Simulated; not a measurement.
# Simulated STM of Au(211)

Wanted: filled- and empty-state images of Au(211).

Calculated with an electronic-structure code; plane-wave DFT, PBE, built-in PAW, in the first sound run; inputs show where later runs differ.

## 1. Set-up

The cell holds 11 atoms: 11 Au. Its edges and angles: a = 2.885 Å, b = 7.067 Å, c = 25.328 Å, α = 90.0°, β = 90.0°, γ = 90.0°. Vacuum lies along c.

## 2. Relaxation

The structure is relaxed first, because levels and dipoles at a surface follow the positions of the outer atoms.

input.yaml

```yaml
crystal:
  lattice:
    - [2.88499567, 0.0, 0.0]
    - [0.0, 7.06676729, 0.0]
    - [0.0, 0.0, 25.3282651255]
  atoms:
    - { symbol: Au, position: [0.5, 0.0, 0.3355934549] }
    - { symbol: Au, position: [0.0, 0.66666667, 0.3684747639] }
    - { symbol: Au, position: [0.5, 0.33333333, 0.4013560729] }
    - { symbol: Au, position: [0.0, 0.0, 0.434237382] }
    - { symbol: Au, position: [0.5, 0.66666667, 0.467118691] }
    - { symbol: Au, position: [0.0, 0.33333333, 0.5] }
    - { symbol: Au, position: [0.5, 0.0, 0.532881309] }
    - { symbol: Au, position: [0.0, 0.66666667, 0.565762618] }
    - { symbol: Au, position: [0.5, 0.33333333, 0.5986439271] }
    - { symbol: Au, position: [0.0, 0.0, 0.6315252361] }
    - { symbol: Au, position: [0.5, 0.66666667, 0.6644065451] }
kpoints:
  mp_grid: { grid: [10, 4, 1] }
hamiltonian:
  xc: pbe
scf:
  occupations: { method: fermi_dirac, width: 0.1 }
  convergence: { dr2_threshold: 1.0e-08 }
efield:
  axis: 3
  dipole_correction: true
  ramp_position: 0.97
  ramp_width: 0.06
relax:
  f_tol: 0.015
  max_steps: 90
  constraints: [{ sites: [0, 1, 2] }]
output:
  write_potential: true
  write_density: true
  volumetric_format: npy
```

Command:

```bash
> dft run input.yaml --threads 4 --pin off --max-ram 12288MiB --backend cpu --events-out ev --progress --plain --runs-dir out
```

Numbers of over 12 decimals in the logs are rounded to 6 here.

Log:

```text
Engine: dft, aarch64-unknown-linux-gnu
Pseudopotentials: kind: paw
Pseudopotential: Au, paw, valence charge 19, recommended cutoff 420 eV (normal), Au.paw
Functional definition: PBE
  parameter kappa = 0.804
  parameter beta = 0.066725
  exchange = pbe_x(kappa = kappa, mu = beta*pi^2/3)
  correlation = pbe_c(beta = beta)
Crystal: 11 atoms, lattice volume = 516.382 Å³
Basis set: ecut = 420 eV, 10067 PW (Γ), exchange–correlation on 40×96×360 points (8 copies of the dense FFT grid, shifted against one another)
Bands: 126, of which v1, the nominal top of the filled ones, is band 105 counted from 1 (104 counted from 0)
Symmetry: 2 space group operations
k-points: 18 of 40 (time reversal used)
Non-local potential: Au, projectors of the file, l = 0: 3, l = 1: 2, l = 2: 2, l = 3: 1
PAW form: soft (Blöchl's): semilocal exchange-correlation on the pseudo side does not see the compensation charge
PAW one-centre angular grid: Au, 590 points (default); XC on 64 Gauss nodes
Initial density: superposition of atomic densities (neutral atoms: chi_scale 0, normalization atom), corrected by the library's trained network
Initial wavefunctions: pseudopotential atomic-orbital guess
Functional: x = pbe(κ = 0.804, μ = 0.219515), c = pbe(β = 0.066725)
SCF iter   1: F=—  HF=-144640.334934 eV  |F-HF|=—  |Δ(HF+E_count)|=         —  Δρ=2.45e-3  dr2=4.17e-1  ethr=1.77e-3  p=0.000 e·Å  D=1.09e-10 V/Å  ΔV_dip=-0.00 eV  dr2_dipole=2.57e-7  V_vac-E_F(+/−)=4.63/4.63 eV  ⟨swp⟩=7.3  Hψ=9245  notcnv=0  defer=93
efield: sawtooth ramp at fractional position 0.9700 (set: `efield.ramp_position`, or a place that a band, a saddle search or an elastic batch's reference lends), width 0.0600; the density the first Hamiltonian is built on has a dipole p = 0.000 e·Å; the dipole correction subtracts the counter field D = 1.09e-10 V/Å, which shifts the + side's vacuum level by -0.00 eV against the − side's; the planar-averaged density in the ramp window peaks in size at 3.8e-6 e/Å³
preconditioner: auto → LDOS  [metal: Δε(μ)=0.026 eV  Ē_g=8.835 eV  σ=0.100 eV  W_gap=0.06  n_scr=92 (ndim 8)  ℏωp=18.0 eV  f_vac=0.585  D(μ)=3.53/eV (n_scr^D=18)  β→1.0]
SCF iter   2: F=—  HF=-144640.348898 eV  |F-HF|=—  |Δ(HF+E_count)|=   1.40e-2  Δρ=2.32e-3  dr2=1.16e-1  ethr=2.00e-4  p=-0.000 e·Å  D=-9.80e-6 V/Å  ΔV_dip=0.00 eV  dr2_dipole=1.49e-7  V_vac-E_F(+/−)=5.13/5.13 eV  ⟨swp⟩=2.0  Hψ=3697  notcnv=0  defer=181
SCF iter   3: F=—  HF=-144640.331425 eV  |F-HF|=—  |Δ(HF+E_count)|=   1.75e-2  Δρ=4.53e-4  dr2=1.14e-3  ethr=5.54e-5  p=0.000 e·Å  D=1.31e-6 V/Å  ΔV_dip=-0.00 eV  dr2_dipole=7.18e-8  V_vac-E_F(+/−)=5.02/5.02 eV  ⟨swp⟩=2.0  Hψ=3206  notcnv=0  defer=181
SCF iter   4: F=—  HF=-144640.331517 eV  |F-HF|=—  |Δ(HF+E_count)|=   9.18e-5  Δρ=1.83e-4  dr2=4.42e-4  ethr=5.44e-7  p=-0.000 e·Å  D=-1.21e-6 V/Å  ΔV_dip=0.00 eV  dr2_dipole=1.86e-9  V_vac-E_F(+/−)=5.03/5.03 eV  ⟨swp⟩=2.9  Hψ=4488  notcnv=0  defer=181
SCF iter   5: F=—  HF=-144640.331478 eV  |F-HF|=—  |Δ(HF+E_count)|=   3.84e-5  Δρ=5.15e-5  dr2=1.52e-5  ethr=2.12e-7  p=-0.000 e·Å  D=-4.69e-7 V/Å  ΔV_dip=0.00 eV  dr2_dipole=1.29e-10  V_vac-E_F(+/−)=5.03/5.03 eV  ⟨swp⟩=2.2  Hψ=3179  notcnv=0  defer=181
SCF iter   6: F=—  HF=-144640.331309 eV  |F-HF|=—  |Δ(HF+E_count)|=   1.69e-4  Δρ=1.64e-5  dr2=1.42e-6  ethr=7.27e-9  p=-0.000 e·Å  D=-2.54e-7 V/Å  ΔV_dip=0.00 eV  dr2_dipole=7.53e-13  V_vac-E_F(+/−)=5.03/5.03 eV  ⟨swp⟩=2.9  Hψ=4589  notcnv=0  defer=168
SCF iter   7: F=—  HF=-144640.331311 eV  |F-HF|=—  |Δ(HF+E_count)|=   1.92e-6  Δρ=5.43e-6  dr2=9.52e-8  ethr=6.77e-10  p=-0.000 e·Å  D=-1.18e-7 V/Å  ΔV_dip=0.00 eV  dr2_dipole=6.69e-14  V_vac-E_F(+/−)=5.03/5.03 eV  ⟨swp⟩=2.0  Hψ=3176  notcnv=0  defer=168
SCF iter   8: F=—  HF=-144640.331311 eV  |F-HF|=—  |Δ(HF+E_count)|=   4.42e-7  Δρ=1.57e-6  dr2=1.35e-8  ethr=4.78e-12  p=-0.000 e·Å  D=-2.04e-8 V/Å  ΔV_dip=0.00 eV  dr2_dipole=8.54e-15  V_vac-E_F(+/−)=5.03/5.03 eV  ⟨swp⟩=11.1  Hψ=16474  notcnv=0
SCF iter   9: F=-144640.331311 eV  HF=-144640.331311 eV  |F-HF|=1.30e-8  |Δ(HF+E_count)|=   1.23e-8  Δρ=3.65e-7  dr2=6.21e-10  ethr=4.78e-12  p=-0.000 e·Å  D=-5.21e-9 V/Å  ΔV_dip=0.00 eV  dr2_dipole=2.10e-15  V_vac-E_F(+/−)=5.03/5.03 eV  ⟨swp⟩=9.6  Hψ=14926  notcnv=0
SCF 1 converged in 9 iterations: F = -144640.331311 eV  dr2 = 6.21e-10
  greatest PAW one-centre occupation: 1.000 electrons in one spin orbital (limit 2), on the Au atom at site 8 (counted from 0), in its partial waves of l = 0
relax step   1: F+E_penalty+E_count = -144640.33131129 eV  Δ(F+E_penalty+E_count) = +0.000e0 eV  max|allowed force component| = 7.150e-1 eV/Å  Δτ_max = 0.0000 Å  (9 SCF iters, accepted)
Initial density: handed on by an earlier stage of this run
Initial wavefunctions: those handed on with the density
iter 1 solved again at ethr=4.41e-5 eV; its pass at ethr=3.10e-3 eV (dr2=9.23e-2 eV) is discarded
SCF iter   1: F=—  HF=-144640.497298 eV  |F-HF|=—  |Δ(HF+E_count)|=         —  Δρ=4.05e-3  dr2=8.11e-2  ethr=4.41e-5  p=0.000 e·Å  D=2.85e-7 V/Å  ΔV_dip=-0.00 eV  dr2_dipole=1.85e-3  V_vac-E_F(+/−)=5.05/5.05 eV  ⟨swp⟩=2.0  Hψ=8851  notcnv=0  defer=181
efield: sawtooth ramp at fractional position 0.9700 (set: `efield.ramp_position`, or a place that a band, a saddle search or an elastic batch's reference lends), width 0.0600; the density the first Hamiltonian is built on has a dipole p = 0.000 e·Å; the dipole correction subtracts the counter field D = 2.85e-7 V/Å, which shifts the + side's vacuum level by -0.00 eV against the − side's; the planar-averaged density in the ramp window peaks in size at 3.8e-6 e/Å³
preconditioner: auto → LDOS  [metal: Δε(μ)=0.019 eV  Ē_g=8.883 eV  σ=0.100 eV  W_gap=0.05  n_scr=92 (ndim 8)  ℏωp=18.0 eV  f_vac=0.582  D(μ)=3.51/eV (n_scr^D=18)  β→1.0]
SCF iter   2: F=—  HF=-144640.500482 eV  |F-HF|=—  |Δ(HF+E_count)|=   3.18e-3  Δρ=2.63e-3  dr2=1.10e-1  ethr=3.88e-5  p=0.006 e·Å  D=2.19e-3 V/Å  ΔV_dip=-0.06 eV  dr2_dipole=1.40e-2  V_vac-E_F(+/−)=4.98/5.04 eV  ⟨swp⟩=2.1  Hψ=3683  notcnv=0  defer=181
SCF iter   3: F=—  HF=-144640.477941 eV  |F-HF|=—  |Δ(HF+E_count)|=   2.25e-2  Δρ=5.10e-4  dr2=2.02e-3  ethr=3.88e-5  p=-0.003 e·Å  D=-1.04e-3 V/Å  ΔV_dip=0.03 eV  dr2_dipole=7.33e-5  V_vac-E_F(+/−)=5.07/5.04 eV  ⟨swp⟩=2.0  Hψ=3571  notcnv=0  defer=181
SCF iter   4: F=—  HF=-144640.477792 eV  |F-HF|=—  |Δ(HF+E_count)|=   1.49e-4  Δρ=2.23e-4  dr2=6.26e-4  ethr=9.64e-7  p=-0.002 e·Å  D=-5.56e-4 V/Å  ΔV_dip=0.01 eV  dr2_dipole=2.01e-5  V_vac-E_F(+/−)=5.05/5.04 eV  ⟨swp⟩=2.4  Hψ=3577  notcnv=0  defer=181
[...]
SCF iter   8: F=—  HF=-144640.548729 eV  |F-HF|=—  |Δ(HF+E_count)|=   2.56e-7  Δρ=2.05e-6  dr2=2.16e-8  ethr=1.67e-10  p=-0.002 e·Å  D=-6.22e-4 V/Å  ΔV_dip=0.02 eV  dr2_dipole=2.23e-11  V_vac-E_F(+/−)=5.08/5.06 eV  ⟨swp⟩=2.3  Hψ=4020  notcnv=0  defer=183
SCF iter   9: F=-144640.548729 eV  HF=-144640.548729 eV  |F-HF|=8.21e-9  |Δ(HF+E_count)|=   3.61e-8  Δρ=6.17e-7  dr2=1.44e-9  ethr=4.78e-12  p=-0.002 e·Å  D=-6.20e-4 V/Å  ΔV_dip=0.02 eV  dr2_dipole=3.38e-11  V_vac-E_F(+/−)=5.08/5.06 eV  ⟨swp⟩=10.1  Hψ=15431  notcnv=0
SCF 3 converged in 9 iterations: F = -144640.548729 eV  dr2 = 1.44e-9
relax step   3: F+E_penalty+E_count = -144640.54872882 eV  Δ(F+E_penalty+E_count) = -7.119e-2 eV  max|allowed force component| = 9.166e-2 eV/Å  Δτ_max = 0.1938 Å  (9 SCF iters, accepted)
SCF iter   1: F=—  HF=-144640.561826 eV  |F-HF|=—  |Δ(HF+E_count)|=         —  Δρ=2.32e-3  dr2=2.84e-2  ethr=1.49e-4  p=-0.002 e·Å  D=-6.20e-4 V/Å  ΔV_dip=0.02 eV  dr2_dipole=3.16e-3  V_vac-E_F(+/−)=5.09/5.07 eV  ⟨swp⟩=4.8  Hψ=5554  notcnv=0  defer=183
efield: sawtooth ramp at fractional position 0.9700 (set: `efield.ramp_position`, or a place that a band, a saddle search or an elastic batch's reference lends), width 0.0600; the density the first Hamiltonian is built on has a dipole p = -0.002 e·Å; the dipole correction subtracts the counter field D = -6.20e-4 V/Å, which shifts the + side's vacuum level by +0.02 eV against the − side's; the planar-averaged density in the ramp window peaks in size at 4.7e-6 e/Å³
preconditioner: auto → LDOS  [metal: Δε(μ)=0.059 eV  Ē_g=8.745 eV  σ=0.100 eV  W_gap=0.14  n_scr=92 (ndim 8)  ℏωp=18.0 eV  f_vac=0.574  D(μ)=3.79/eV (n_scr^D=18)  β→1.0]
SCF iter   2: F=—  HF=-144640.560900 eV  |F-HF|=—  |Δ(HF+E_count)|=   9.25e-4  Δρ=1.53e-3  dr2=3.17e-2  ethr=1.36e-5  p=0.006 e·Å  D=2.07e-3 V/Å  ΔV_dip=-0.05 eV  dr2_dipole=7.33e-3  V_vac-E_F(+/−)=5.03/5.08 eV  ⟨swp⟩=2.6  Hψ=4638  notcnv=0  defer=184
SCF iter   3: F=—  HF=-144640.554708 eV  |F-HF|=—  |Δ(HF+E_count)|=   6.19e-3  Δρ=3.93e-4  dr2=1.89e-3  ethr=1.36e-5  p=-0.003 e·Å  D=-9.90e-4 V/Å  ΔV_dip=0.03 eV  dr2_dipole=2.34e-5  V_vac-E_F(+/−)=5.10/5.08 eV  ⟨swp⟩=2.0  Hψ=3441  notcnv=0  defer=184
SCF iter   4: F=—  HF=-144640.554397 eV  |F-HF|=—  |Δ(HF+E_count)|=   3.11e-4  Δρ=1.42e-4  dr2=3.09e-4  ethr=9.04e-7  p=-0.001 e·Å  D=-3.33e-4 V/Å  ΔV_dip=0.01 eV  dr2_dipole=3.95e-5  V_vac-E_F(+/−)=5.08/5.08 eV  ⟨swp⟩=3.1  Hψ=4153  notcnv=0  defer=184
SCF iter   5: F=—  HF=-144640.554337 eV  |F-HF|=—  |Δ(HF+E_count)|=   5.98e-5  Δρ=5.07e-5  dr2=3.06e-5  ethr=1.48e-7  p=-0.001 e·Å  D=-5.13e-4 V/Å  ΔV_dip=0.01 eV  dr2_dipole=7.24e-6  V_vac-E_F(+/−)=5.09/5.08 eV  ⟨swp⟩=2.1  Hψ=3154  notcnv=0  defer=184
SCF iter   6: F=—  HF=-144640.554261 eV  |F-HF|=—  |Δ(HF+E_count)|=   7.68e-5  Δρ=1.03e-5  dr2=1.95e-6  ethr=1.46e-8  p=-0.002 e·Å  D=-5.89e-4 V/Å  ΔV_dip=0.01 eV  dr2_dipole=4.82e-7  V_vac-E_F(+/−)=5.09/5.08 eV  ⟨swp⟩=2.0  Hψ=3292  notcnv=0  defer=184
SCF iter   7: F=—  HF=-144640.554230 eV  |F-HF|=—  |Δ(HF+E_count)|=   3.04e-5  Δρ=2.53e-6  dr2=3.48e-8  ethr=9.31e-10  p=-0.002 e·Å  D=-5.96e-4 V/Å  ΔV_dip=0.02 eV  dr2_dipole=4.61e-9  V_vac-E_F(+/−)=5.09/5.08 eV  ⟨swp⟩=2.0  Hψ=3289  notcnv=0  defer=184
SCF iter   8: F=-144640.554230 eV  HF=-144640.554230 eV  |F-HF|=2.38e-8  |Δ(HF+E_count)|=   8.70e-8  Δρ=8.70e-7  dr2=4.63e-9  ethr=4.78e-12  p=-0.002 e·Å  D=-5.94e-4 V/Å  ΔV_dip=0.02 eV  dr2_dipole=5.60e-12  V_vac-E_F(+/−)=5.09/5.08 eV  ⟨swp⟩=10.4  Hψ=15825  notcnv=0
SCF 4 converged in 8 iterations: F = -144640.554230 eV  dr2 = 4.63e-9
relax step   4: F+E_penalty+E_count = -144640.55423031 eV  Δ(F+E_penalty+E_count) = -5.501e-3 eV  max|allowed force component| = 1.095e-2 eV/Å  Δτ_max = 0.0725 Å  (8 SCF iters, accepted)
NSCF: frozen V_eff on 18 k-points
the band table was solved once a step of the walk had ended and its energy, with any forces and stress, was formed, with the checks that follow a solve (12395 applications of the Hamiltonian). They found nothing against the state; the energy, forces and stress were not computed again (output.eigenvalues in the input reference)
WARN: The output density's exchange-correlation potential varies sharply where the density is thin. Do not read a vacuum level from v_tot or v_xc, or from such a field of the output density. On a cell that repeats whose density bears no net charge and no dipole along the vacuum's axis use v_es (v_loc + v_h of the components); under efield.dipole_correction with no amplitude use v_es + v_field, which holds any externa [...]
SCF converged after 8 iterations
Free energy (F): -144640.554230 eV
Harris-Foulkes:  -144640.554230 eV  (|F-HF|=2.38e-8)
Internal energy: -144640.432544 eV  (E = F + TS)
E sigma→0 (E₀):  -144640.493387 eV
Entropy (-TS):   -0.121687 eV (-11.062 meV/atom)
Fermi energy:    4.181900 eV
Dipole field:    D = -0.000596 V/Å  (p = -0.001701 e·Å, saw-weighted, corrected)
Work function:   Φ+ = 5.0909 eV   Φ− = 5.0758 eV
Levels:          The Fermi level and band energies are counted from a zero that moves with the ramp; work functions are not
--- Per-component energies (eV) ---
  E_band       = -5624.076967
  E_kinetic    = 6645.055645
  E_local      = -336423.854035  (includes V_loc(G=0)·N_el)
  E_nonlocal   = 818.626692
  E_hartree    = 165166.951339
  E_xc         = -2500.543175
  E_vxc        = -3016.745857  (∫ρ·V_xc dr)
  E_paw        = -106775.768162  (= ΣΔE_a)
  E_vpaw       = -3981.092869  (= ΣTr[D̂ρ^β])
  E_aug_tail   = 0.015869  (compensation charges beyond the density's cutoff)
  E_efield     = 0.000001  (sawtooth field / dipole correction)
  E_vefield    = 0.020218  (∫n·V_field dr)
  E_ewald      = 128429.083282
  E_smearing   = -0.121687  (= −TS)
  E_closure    = -0.000000  (closes the sum)
  Σ components = -144640.554230   (vs F -144640.554230, Δ=0.00e0)
--- Forces (eV/Å), atoms counted from 1 ---
  atom   1  Au    -0.00000000    -0.12351702     0.30908577
  atom   2  Au    -0.00000000    -0.06369614    -0.02209750
  atom   3  Au     0.00000000     0.19702496    -0.27883468
  atom   4  Au     0.00000000     0.00998279    -0.00302391
  atom   5  Au    -0.00000000     0.00359914    -0.00768003
  atom   6  Au    -0.00000000    -0.01094743     0.00100618
  atom   7  Au     0.00000000    -0.00816485     0.00741372
  atom   8  Au    -0.00000000     0.00101093     0.00772332
  atom   9  Au    -0.00000000    -0.00371436    -0.00761233
  atom  10  Au     0.00000000    -0.00081233    -0.00638335
  atom  11  Au     0.00000000    -0.00077714     0.00040345
  max |Σ_I F_I| component: 1.15e-5 eV/Å
--- Band table (eV; the first three rows and the last of 18) ---
  k-point 0: bands = [... 101 lower, 2.3370, 2.6402, 2.7324, 2.8006, 2.9695, 3.4103, 4.2920, 4.3973, ... 17 higher]
  k-point 1: bands = [... 101 lower, 2.3154, 2.5846, 2.6641, 2.7475, 3.2811, 3.3741, 4.6021, 4.9024, ... 17 higher]
  k-point 2: bands = [... 101 lower, 2.3050, 2.3169, 2.5215, 2.5908, 3.5627, 3.8494, 4.5156, 4.9825, ... 17 higher]
  k-point 17: bands = [... 101 lower, 4.5886, 4.6281, 4.8227, 4.9392, 5.3507, 5.6284, 6.3663, 6.7928, ... 17 higher]
--- Relaxed structure (4 steps of the walk, 4 accepted, 0 SCFs on fresh bases) ---
  F+E_penalty+E_count = -144640.55423031 eV   max|allowed force component| = 1.095e-2 eV/Å
  atoms:
    - { symbol: Au, position: [0.500000, 0.0, 0.335593] }
    - { symbol: Au, position: [0.0, 0.66666667, 0.368475] }
    - { symbol: Au, position: [0.500000, 0.33333333, 0.401356] }
    - { symbol: Au, position: [7.122240116906321e-19, 0.00261897, 0.437624] }
    - { symbol: Au, position: [0.500000, 0.660852, 0.472174] }
    - { symbol: Au, position: [-2.8936928877616737e-18, 0.322693, 0.507069] }
    - { symbol: Au, position: [0.500000, -0.010416, 0.540965] }
    - { symbol: Au, position: [-5.6331757743901356e-18, 0.645953, 0.573296] }
    - { symbol: Au, position: [0.500000, 0.318008, 0.615777] }
    - { symbol: Au, position: [-1.4790361789926171e-18, -0.00543867, 0.646161] }
    - { symbol: Au, position: [0.500000, 0.663972, 0.672001] }
```

Elapsed: 2.4 min, on 4 threads of Arm Neoverse V1, shared host; peak memory 1.8 GiB.

Relaxation path:

```csv
step,energy less that of the first step (eV),largest force component (eV/Å)
1,0.0000,0.7150
2,-0.1462,0.1912
3,-0.2174,0.0917
4,-0.2229,0.0109
```

The run keeps the 2 symmetry operations that it works with, so distortions that break them were not tested.

The atoms that moved most (Å):

| atom | dx | dy | dz | length |
| --- | --- | --- | --- | --- |
| Au9 | 0.000 | -0.108 | 0.434 | 0.447 |
| Au10 | 0.000 | -0.038 | 0.371 | 0.373 |
| Au8 | 0.000 | -0.146 | 0.191 | 0.240 |
| Au7 | 0.000 | -0.074 | 0.205 | 0.218 |
| Au6 | 0.000 | -0.075 | 0.179 | 0.194 |
| Au11 | 0.000 | -0.019 | 0.192 | 0.193 |
| Au5 | 0.000 | -0.041 | 0.128 | 0.134 |
| Au4 | 0.000 | 0.019 | 0.086 | 0.088 |

This step gave:

```
energy at zero smearing   : -144640.4934 eV
work function, upper face : 5.091 eV
dipole along the normal   : -0.001701 e·Å
```

The relaxation took 4 steps and lowered the energy by 0.22 eV; the largest force on the free atoms ends at 0.011 eV/Å.

The work function of the upper face is 5.09 eV.

[end of part 1 of 4]

[Logs are printed without paths, hosts, clocks, repeated set-up lines and the standing remarks that a program may print on its own settings, such as how far it seeks lower states.]

[Hosts, paths, dates, database ids (printed as entryN), source tags and the programs' standing remarks are cut or masked in the printed files.]
